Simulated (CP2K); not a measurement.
Two runs for the N K edge of isocyanoethylene. Run A: CP2K XAS_TDP, all-electron GAPW, PBEh(45%), aug-cc-pVDZ, TDA, no relativity. Run B differs in one setting.

First lines with a strength over 0.0015. A:

```
              atom  energy (eV)  states  strength, one atom
N2 (bonded to 2 C)       396.80       1              0.0231
                         397.06       1              0.0400
                         399.30       1              0.0253
                         401.74       2              0.0102
                         402.65       1              0.0023
```

B:

| atom | energy (eV) | states | strength, one atom |
| --- | --- | --- | --- |
| N2 (bonded to 2 C) | 401.93 | 1 | 0.0228 |
|  | 402.19 | 1 | 0.0395 |
|  | 404.43 | 1 | 0.0250 |
|  | 406.86 | 2 | 0.0101 |
|  | 407.77 | 1 | 0.0023 |

Question: Which was it: the functional, scalar relativity switched on, the basis, GW2X switched on?

GW2X switched on. GW2X shifts an atom's lines together and keeps their spacings. Against PBEh(45%) in aug-cc-pVDZ, the leading line moves by +5.13 eV, to 401.93 eV.

Wall times of the underlying runs (CP2K, core-level spectrum, PBEh(45%), all-electron, C3H3N, 7 atoms, basis aug-cc-pVDZ): 2 runs, 11 to 12 s each, on 2 threads of Arm Neoverse V2, shared host.

[Banner, clock and machine lines of the logs are left out without a mark of their own.]

[Logs are printed without paths, hosts, clocks, repeated set-up lines and the standing remarks that a program may print on its own settings, such as how far it seeks lower states.]

[Hosts, paths, dates, database ids (printed as entryN), source tags and the programs' standing remarks are cut or masked in the printed files.]
